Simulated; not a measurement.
# The 2H-NbSSe monolayer between two gates

Aim: charge, voltage and capacitance of the 2H-NbSSe monolayer in a field-effect set-up.

Program: an electronic-structure code. Level of theory: plane-wave DFT, PBEsol-D3(BJ), built-in PAW. Results are calculated unless marked as measured.

## Step 1: Starting point

The cell holds 3 atoms: 1 Se, 1 Nb and 1 S. Cell: a = 3.405 Å, b = 3.405 Å, c = 37.963 Å, α = 90.0°, β = 90.0°, γ = 120.0°. Vacuum lies along c.

## Step 2: Relaxation

The starting cell is a guess, so the in-plane lattice and the atoms are relaxed first, with the slab cut off from its images along the normal.

input.yaml

```yaml
crystal:
  lattice:
    - [3.405, 0.0, 0.0]
    - [-1.7025, 2.9488164999, 0.0]
    - [0.0, 0.0, 37.9627737689]
  atoms:
    - { symbol: Se, position: [0.3333333333, 0.6666666667, 0.4543925084] }
    - { symbol: Nb, position: [0.0, 0.0, 0.5029907233], spin: 1.0 }
    - { symbol: S, position: [0.3333333333, 0.6666666667, 0.5456074916] }
  periodic: [true, true, false]
magnetization:
  spin_polarized: true
kpoints:
  mp_grid: { grid: [12, 12, 1] }
hamiltonian:
  xc: pbesol
  dispersion: d3bj
scf:
  occupations: { method: fermi_dirac, width: 0.05 }
  convergence: { dr2_threshold: 1.0e-09 }
relax:
  f_tol: 0.004
  max_steps: 90
  cell: {}
output:
  write_potential: true
  write_density: true
  volumetric_format: npy
```

Command:

```console
dft run input.yaml --threads 4 --pin off --max-ram 12288MiB --backend cpu --events-out ev --progress --plain --runs-dir out
```

Numbers of over 12 decimals in the logs are rounded to 6 here.

Log:

```text
Warning: relax.cell: scf.convergence.dr2_threshold = 1e-9 eV is looser than the 1.65520640717e-10 eV advised for a relaxation that steers and ends on the stress (1e-10 eV for each atom of the cell: 3, times the square of relax.cell.stress_2d_tol = 0.05 N/m over 13.5 Å (the atoms' height at the walk's start and 5 Å past either face), 3.714e-2 GPa, over a crystal's default 0.05). What an SCF threshold leaves in a stress goes as its square root, and in the free energy as the threshold itself, and one threshold admits the most on a small cell: [figures from the program's tests cut] Set scf.convergence.dr2_threshold to 1.65520640717e-10 eV or tighter. [rest of the remark cut]
Engine: dft, aarch64-unknown-linux-gnu
Pseudopotentials: kind: paw
Pseudopotential: Se, paw, valence charge 16, recommended cutoff 420 eV (normal), Se.paw
Pseudopotential: Nb, paw, valence charge 13, recommended cutoff 420 eV (normal), Nb.paw
Pseudopotential: S, paw, valence charge 6, recommended cutoff 420 eV (normal), S.paw
Functional definition: PBEsol
  exchange = pbesol_x
  correlation = pbesol_c
Crystal: 3 atoms, lattice volume = 381.174 Å³
Basis set: ecut = 420 eV, 7483 PW (Γ), exchange–correlation on 48×48×512 points (8 copies of the dense FFT grid, shifted against one another)
Bands: 22, of which v1, the nominal top of the filled ones, is band 18 counted from 1 (17 counted from 0)
Symmetry: 6 space group operations
Space group: P3m1 (ITA 156), of the structure as read, at distance tolerance 7.3e-5 Å
Magnetic group: BNS 156.49 (UNI 1279), of the structure as read, at distance tolerance 7.3e-5 Å
k-points: 19 of 144 (time reversal used)
Non-local potential: Se, projectors of the file, l = 0: 2, l = 1: 2, l = 2: 3, l = 3: 1
Non-local potential: Nb, projectors of the file, l = 0: 3, l = 1: 2, l = 2: 2, l = 3: 1
Non-local potential: S, projectors of the file, l = 0: 2, l = 1: 2, l = 2: 2
PAW form: soft (Blöchl's): semilocal exchange-correlation on the pseudo side does not see the compensation charge
PAW frozen core: Se, regenerated for the run's functional, and the local potential with it (the file was generated under x = pbe(κ = 0.804, μ = 0.219515), c = pbe(β = 0.066725))
PAW frozen core: Nb, regenerated for the run's functional, and the local potential with it (the file was generated under x = pbe(κ = 0.804, μ = 0.219515), c = pbe(β = 0.066725))
PAW frozen core: S, regenerated for the run's functional, and the local potential with it (the file was generated under x = pbe(κ = 0.804, μ = 0.219515), c = pbe(β = 0.066725))
PAW one-centre angular grid: Se, 590 points (default); XC on 64 Gauss nodes
PAW one-centre angular grid: Nb, 590 points (default); XC on 64 Gauss nodes
PAW one-centre angular grid: S, 110 points (default); XC on 64 Gauss nodes
Initial density: superposition of atomic densities (neutral atoms: chi_scale 0, normalization atom)
Starting moments: Σ|m| = 1 μB on 1 of 3 sites
Initial wavefunctions: pseudopotential atomic-orbital guess
Functional: x = pbesol(κ = 0.804, μ = 0.123457), c = pbesol(β = 0.046)
SCF iter   1: F=—  HF=-10808.444714 eV  |F-HF|=—  |Δ(HF+E_count)|=         —  Δρ=1.40e-2 (↑1.40e-2 ↓1.13e-2)  dr2=3.92e0  dr2_m=2.85e-2  M=0.732 μB ∫|m|=0.828 μB  β_m=0.30  ethr=3.10e-3  ⟨swp⟩=15.3  Hψ=6805  notcnv=0
Mixer restart at iter 1: flushing history
preconditioner: auto → LDOS  [metal: Δε(μ)=0.052 eV  Ē_g=7.958 eV  σ=0.050 eV  W_gap=0.25  n_scr=22 (ndim 8)  ℏωp=7.8 eV  f_vac=0.800  D(μ)=1.93/eV (n_scr^D=10)]
spin=Collinear: LDOS preconditioning applied to the charge; magnetization (m = ρ↑ − ρ↓) channel mixes plain (no charge-response kernel on spin).
SCF iter   2: F=—  HF=-10808.008292 eV  |F-HF|=—  |Δ(HF+E_count)|=   4.36e-1  Δρ=8.51e-3 (↑8.51e-3 ↓6.99e-3)  dr2=1.32e0  dr2_m=1.30e-2  M=0.723 μB ∫|m|=0.809 μB  β_m=0.48  ethr=3.10e-3  ⟨swp⟩=3.7  Hψ=2081  notcnv=0
SCF iter   3: F=—  HF=-10807.957296 eV  |F-HF|=—  |Δ(HF+E_count)|=   5.10e-2  Δρ=2.39e-3 (↑2.31e-3 ↓2.39e-3)  dr2=4.50e-2  dr2_m=1.92e-3  M=0.676 μB ∫|m|=0.738 μB  β_m=0.62  ethr=3.10e-3  ⟨swp⟩=3.4  Hψ=1780  notcnv=0
SCF iter   4: F=—  HF=-10807.979290 eV  |F-HF|=—  |Δ(HF+E_count)|=         —  Δρ=1.39e-3 (↑1.39e-3 ↓1.11e-3)  dr2=1.89e-3  dr2_m=5.03e-3  M=0.533 μB ∫|m|=0.562 μB  β_m=0.62  ethr=1.29e-4  ⟨swp⟩=3.3  Hψ=2011  notcnv=0
SCF iter   5: F=—  HF=-10807.980591 eV  |F-HF|=—  |Δ(HF+E_count)|=   1.30e-3  Δρ=8.11e-4 (↑8.11e-4 ↓8.06e-4)  dr2=1.31e-4  dr2_m=2.23e-3  M=0.484 μB ∫|m|=0.504 μB  β_m=0.81  ethr=5.40e-6  ⟨swp⟩=3.4  Hψ=1766  notcnv=0
SCF iter   6: F=—  HF=-10807.982771 eV  |F-HF|=—  |Δ(HF+E_count)|=   2.18e-3  Δρ=3.80e-4 (↑3.47e-4 ↓3.80e-4)  dr2=1.82e-4  dr2_m=4.34e-4  M=0.368 μB ∫|m|=0.378 μB  β_m=0.88  ethr=3.74e-7  ⟨swp⟩=4.4  Hψ=2233  notcnv=0
SCF iter   7: F=—  HF=-10807.983698 eV  |F-HF|=—  |Δ(HF+E_count)|=   9.28e-4  Δρ=2.60e-4 (↑2.31e-4 ↓2.60e-4)  dr2=1.04e-4  dr2_m=2.00e-4  M=0.286 μB ∫|m|=0.292 μB  β_m=0.94  ethr=3.74e-7  ⟨swp⟩=3.4  Hψ=1904  notcnv=0
SCF iter   8: F=—  HF=-10807.984509 eV  |F-HF|=—  |Δ(HF+E_count)|=   8.11e-4  Δρ=1.53e-4 (↑1.53e-4 ↓1.36e-4)  dr2=8.08e-5  dr2_m=6.53e-5  M=0.164 μB ∫|m|=0.167 μB  β_m=0.97  ethr=2.96e-7  ⟨swp⟩=4.1  Hψ=2140  notcnv=0
SCF iter   9: F=—  HF=-10807.984843 eV  |F-HF|=—  |Δ(HF+E_count)|=   3.34e-4  Δρ=6.26e-5 (↑6.26e-5 ↓6.10e-5)  dr2=1.06e-5  dr2_m=1.08e-5  M=0.052 μB ∫|m|=0.053 μB  β_m=0.99  ethr=2.31e-7  ⟨swp⟩=4.0  Hψ=2047  notcnv=0
SCF iter  10: F=—  HF=-10807.984893 eV  |F-HF|=—  |Δ(HF+E_count)|=   5.02e-5  Δρ=1.42e-5 (↑1.42e-5 ↓1.22e-5)  dr2=2.24e-6  dr2_m=2.29e-7  M=0.000 μB ∫|m|=0.001 μB  β_m=0.98  ethr=3.04e-8  ⟨swp⟩=4.7  Hψ=2279  notcnv=0
SCF iter  11: F=—  HF=-10807.984895 eV  |F-HF|=—  |Δ(HF+E_count)|=   1.88e-6  Δρ=5.55e-6 (↑5.54e-6 ↓5.55e-6)  dr2=3.19e-7  dr2_m=2.40e-8  M=0.003 μB ∫|m|=0.003 μB  β_m=0.85  ethr=6.39e-9  ⟨swp⟩=3.0  Hψ=1819  notcnv=0
SCF iter  12: F=—  HF=-10807.984895 eV  |F-HF|=—  |Δ(HF+E_count)|=   1.01e-7  Δρ=2.25e-6 (↑2.25e-6 ↓2.03e-6)  dr2=3.45e-8  dr2_m=8.14e-9  M=0.001 μB ∫|m|=0.002 μB  β_m=0.78  ethr=9.11e-10  ⟨swp⟩=3.4  Hψ=1940  notcnv=0
SCF iter  13: F=—  HF=-10807.984895 eV  |F-HF|=—  |Δ(HF+E_count)|=   1.67e-7  Δρ=1.04e-6 (↑1.03e-6 ↓1.04e-6)  dr2=4.51e-9  dr2_m=2.87e-9  M=0.001 μB ∫|m|=0.001 μB  β_m=0.83  ethr=9.85e-11  ⟨swp⟩=3.5  Hψ=1908  notcnv=0
SCF iter  14: F=—  HF=-10807.984895 eV  |F-HF|=—  |Δ(HF+E_count)|=   4.85e-8  Δρ=2.13e-7 (↑2.13e-7 ↓2.05e-7)  dr2=1.16e-9  dr2_m=1.64e-11  M=0.000 μB ∫|m|=0.000 μB  β_m=0.92  ethr=1.29e-11  ⟨swp⟩=4.4  Hψ=2207  notcnv=0
[...]
the starting moments were not kept: the SCF closed with an absolute magnetisation of 1.3e-6 μB, where they sum to 1 μB in size (1 site). That is at most 0.1 of that sum. Measured as dr2_m measures the in/out step, that magnetisation stands 1.9e-13 eV from none, at or under the dr2_threshold of 1.0e-9 eV: it is no larger than a step whose dr2_m would equal this threshold.
SCF 3 converged in 11 iterations: F = -10808.289268 eV  dr2 = 2.66e-10
relax step   3: F+E_penalty+E_count = -10808.28926836 eV  Δ(F+E_penalty+E_count) = -7.627e-2 eV  max|allowed force component| = 2.074e-1 eV/Å  Δτ_max = 0.0855 Å  P = -0.575 N/m  Ω = 366.948 Å³  energy of the carried Pulay correction = +1.920e-4 eV  fix = [c, alpha, beta]  reactions: c -0.000 N/m  (11 SCF iters, accepted)
[...]
relax step   4: F+E_penalty+E_count = -10808.29132534 eV  Δ(F+E_penalty+E_count) = -2.057e-3 eV  max|allowed force component| = 4.019e-2 eV/Å  Δτ_max = 0.0071 Å  P = +0.003 N/m  Ω = 365.316 Å³  energy of the carried Pulay correction = +2.144e-4 eV  fix = [c, alpha, beta]  reactions: c +0.000 N/m  (10 SCF iters, accepted)
[...]
relax step   5: F+E_penalty+E_count = -10808.29138381 eV  Δ(F+E_penalty+E_count) = -5.848e-5 eV  max|allowed force component| = 9.945e-3 eV/Å  Δτ_max = 0.0018 Å  P = +0.012 N/m  Ω = 365.462 Å³  energy of the carried Pulay correction = +2.124e-4 eV  fix = [c, alpha, beta]  reactions: c +0.000 N/m  (7 SCF iters, accepted)
[...]
relax step   6: F+E_penalty+E_count = -10808.29138609 eV  Δ(F+E_penalty+E_count) = -2.278e-6 eV  max|allowed force component| = 1.034e-3 eV/Å  Δτ_max = 0.0003 Å  P = +0.002 N/m  Ω = 365.508 Å³  energy of the carried Pulay correction = +2.118e-4 eV  fix = [c, alpha, beta]  reactions: c +0.000 N/m  (6 SCF iters, accepted)
Initial wavefunctions: pseudopotential atomic-orbital guess (no wavefunctions were taken with the density)
iter 1 solved again at ethr=1.52e-7 eV; its pass at ethr=3.10e-3 eV (dr2=5.31e-5 eV) is discarded
SCF iter   1: F=—  HF=-10808.291152 eV  |F-HF|=—  |Δ(HF+E_count)|=         —  Δρ=7.44e-6 (↑7.44e-6 ↓7.44e-6)  dr2=1.25e-7  dr2_m=3.49e-11  M=-0.000 μB ∫|m|=0.000 μB  β_m=0.65  ethr=1.52e-7  ⟨swp⟩=6.7  Hψ=11128  notcnv=0
preconditioner: auto → LDOS  [metal: Δε(μ)=0.079 eV  Ē_g=8.088 eV  σ=0.050 eV  W_gap=0.37  n_scr=18 (ndim 8)  ℏωp=8.0 eV  f_vac=0.811  D(μ)=2.79/eV (n_scr^D=14)]
spin=Collinear: LDOS preconditioning applied to the charge; magnetization (m = ρ↑ − ρ↓) channel mixes plain (no charge-response kernel on spin).
SCF iter   2: F=—  HF=-10808.291153 eV  |F-HF|=—  |Δ(HF+E_count)|=   8.26e-7  Δρ=2.70e-6 (↑2.70e-6 ↓2.69e-6)  dr2=2.94e-8  dr2_m=2.05e-11  M=-0.000 μB ∫|m|=0.000 μB  β_m=0.50  ethr=3.58e-10  ⟨swp⟩=3.9  Hψ=2188  notcnv=0
SCF iter   3: F=—  HF=-10808.291153 eV  |F-HF|=—  |Δ(HF+E_count)|=   2.00e-8  Δρ=1.28e-6 (↑1.28e-6 ↓1.27e-6)  dr2=3.22e-9  dr2_m=1.60e-11  M=-0.000 μB ∫|m|=0.000 μB  β_m=0.61  ethr=8.39e-11  ⟨swp⟩=2.8  Hψ=1634  notcnv=0
SCF iter   4: F=-10808.291153 eV  HF=-10808.291153 eV  |F-HF|=2.33e-9  |Δ(HF+E_count)|=   1.20e-8  Δρ=2.17e-7 (↑2.17e-7 ↓1.90e-7)  dr2=5.45e-10  dr2_m=5.71e-12  M=-0.000 μB ∫|m|=0.000 μB  ethr=2.86e-12  ⟨swp⟩=13.5  Hψ=7498  notcnv=0
the starting moments were not kept: the SCF closed with an absolute magnetisation of 2.7e-5 μB, where they sum to 1 μB in size (1 site). That is at most 0.1 of that sum. Measured as dr2_m measures the in/out step, that magnetisation stands 1.0e-10 eV from none, at or under the dr2_threshold of 1.0e-9 eV: it is no larger than a step whose dr2_m would equal this threshold.
SCF 7 converged in 4 iterations: F = -10808.291153 eV  dr2 = 5.45e-10
relax step   7: F+E_penalty+E_count = -10808.29115269 eV  Δ(F+E_penalty+E_count) = +2.334e-4 eV  max|allowed force component| = 9.515e-4 eV/Å  Δτ_max = 0.0000 Å  P = +0.003 N/m  Ω = 365.508 Å³  fix = [c, alpha, beta]  reactions: c +0.000 N/m  stress off target by 3.39e-3 N/m on what of the cell is left free  SCF on the basis re-selected at this cell (its energy is not comparable with the rows above)  (4 SCF iters)
basis re-selected at this cell: Δ(F+E_penalty+E_count) = +2.334e-4 eV, ΔP = +0.001 N/m vs the last step (what re-selecting the basis moved, of the pressure what is left beyond the Pulay correction that the steps carried, after the strain that the cell walked since its last selection, with what the two solves' SCF thresholds leave and, on support functions, any second-order correction that the steps lacked; it is no m [...]
WARN: The input density's exchange-correlation potential varies sharply where the density is thin. Do not read a vacuum level from v_tot or v_xc, or from such a field of the output density. On a cell that repeats whose density bears no net charge and no dipole along the vacuum's axis use v_es (v_loc + v_h of the components); under efield.dipole_correction with no amplitude use v_es + v_field, which holds any external [...]
SCF converged after 4 iterations
Magnetization: -0.0000 μB (17.5000 up, 17.5000 down)
Absolute magnetization: 0.0000 μB (∫|ρ↑−ρ↓|, with the PAW one-centre terms)
Spin contamination: 0.0000 ħ² per cell (⟨S²⟩ above its minimum at these occupations)
Per-site moments (μB) at R_I (Å): [(-6.645726009308871e-7, 1.067259), (-1.264178890658297e-5, 1.008109), (-1.6762356647746452e-6, 1.008109)]
Free energy (F): -10808.291153 eV
Harris-Foulkes:  -10808.291153 eV  (|F-HF|=2.33e-9)
Internal energy: -10808.268205 eV  (E = F + TS)
E sigma→0 (E₀):  -10808.279679 eV
Entropy (-TS):   -0.022948 eV (-7.649 meV/atom)
Fermi energy:    -5.739054 eV
--- Per-component energies (eV) ---
  E_band       = -1049.243549
  E_kinetic    = 621.571431
  E_local      = -95231.684298  (includes V_loc(G=0)·N_el)
  E_nonlocal   = -443.594516
  E_hartree    = 47149.361841
  E_xc         = -374.794409
  E_vxc        = -399.032693  (∫ρ·V_xc dr)
  E_paw        = -5469.335174  (= ΣΔE_a)
  E_vpaw       = 104.775794  (= ΣTr[D̂ρ^β])
  E_aug_tail   = -0.000580  (compensation charges beyond the density's cutoff)
  E_ewald      = 42939.741406
  E_disp       = -0.793015  (pairwise vdW)
  E_core_change = 1.259109  (= ΣΔE_core)
  E_smearing   = -0.022948  (= −TS)
  E_closure    = 0.000000  (closes the sum)
  Σ components = -10808.291153   (vs F -10808.291153, Δ=0.00e0)
--- Forces (eV/Å), atoms counted from 1 ---
  atom   1  Se     0.00000000    -0.00000000     0.00095107
  atom   2  Nb     0.00000000    -0.00000000    -0.00067940
  atom   3  S      0.00000000    -0.00000000    -0.00027297
  max |Σ_I F_I| component: 1.29e-6 eV/Å
--- 2D stress c σ (N/m, compression-positive) ---
        0.003387       0.000000       0.000000
        0.000000       0.003387       0.000000
        0.000000       0.000000       0.000000
  P = ½ c Tr σ = 0.0034 N/m
--- Band table (eV; the first three rows and the last of 38) ---
  k-point 0 ↑: bands = [... 14 lower, -7.3264, -6.5125, -6.5125, -5.0011, -2.5848, -2.5848, -2.3642, -2.3642]
  k-point 1 ↑: bands = [... 14 lower, -7.4912, -6.6374, -6.5197, -5.0683, -2.7717, -2.5951, -2.4764, -2.3878]
  k-point 2 ↑: bands = [... 14 lower, -7.8862, -6.8497, -6.6403, -5.3499, -3.1453, -2.6997, -2.6255, -1.9595]
  k-point 18 ↓: bands = [... 14 lower, -8.9757, -8.3126, -7.4660, -5.2020, -3.5229, -2.1056, -1.6438, -0.4886]
  the weakly bound empty levels are not read free of the cell's end (no_gap_told)
--- Relaxed structure (6 steps of the walk, 6 accepted, 1 SCFs on fresh bases) ---
  F+E_penalty+E_count = -10808.29115269 eV   max|allowed force component| = 9.515e-4 eV/Å   (the final SCF, on the basis selected at the relaxed cell)
  cell:  # Å, volume = 365.5080 Å³
    - [3.334296, -5.233148117520315e-18, 0]
    - [-1.667148, 2.887585, 0]
    - [0, 0, 37.9627737689]
  atoms:
    - { symbol: Se, position: [0.333333, 0.666667, 0.457420] }
    - { symbol: Nb, position: [0, -3.700743415524895e-17, 0.502956] }
    - { symbol: S, position: [0.333333, 0.666667, 0.542615] }
```

Elapsed: 63 s, on 4 threads of Arm Neoverse V1, shared host; peak memory 0.82 GiB.

The steps of the relaxation:

```csv
step,energy less that of the first step (eV),largest force component (eV/Å),volume (Å³)
1,0.0000,1.8509,381.17
2,-0.2281,1.3162,376.40
3,-0.3044,0.2074,366.95
4,-0.3064,0.0402,365.32
5,-0.3065,0.0099,365.46
6,-0.3065,0.0010,365.51
7*,-0.3063,0.0010,365.51
```

Relaxation steps marked * repeat the geometry before them on a plane-wave basis chosen anew for their cell, so energy and pressure can jump there.

Forces are held to the 6 operations that the run works with; a distortion that breaks them can't arise in this run.

```csv
cell as run,before,after,change
a (Å),3.405,3.334,-2.1 %
b (Å),3.405,3.334,-2.1 %
```

The atoms that moved most (Å, along periodic axes as changes of fractional coordinates times the final cell, across vacuum about the mean position):

```csv
atom,dx,dy,dz,length
Se1,0.000,0.000,0.115,0.115
S3,0.000,0.000,-0.114,0.114
```

Final coordinates:

```xyz
3
Lattice="3.3343 0.0000 0.0000 -1.6671 2.8876 0.0000 0.0000 0.0000 37.9628" Properties=species:S:1:pos:R:3
Se    0.0000    1.9251   17.3649
Nb    0.0000    0.0000   19.0936
S     0.0000    1.9251   20.5992
```

Numbers from this step:

| Item | Value |
| --- | --- |
| energy at zero smearing | -10808.2797 eV |

The lattice constant a goes from 3.405 to 3.334 Å.

(Part 1 of 3 ends here.)

[Logs are printed without paths, hosts, clocks, repeated set-up lines and the standing remarks that a program may print on its own settings, such as how far it seeks lower states.]

[Hosts, paths, dates, database ids (printed as entryN), source tags and the programs' standing remarks are cut or masked in the printed files.]

[Maps of the electrostatic potential energy from the program leave out the sawtooth potential of an applied field or a dipole correction, so their vacuum need not be flat; planar profiles and work functions include it.]
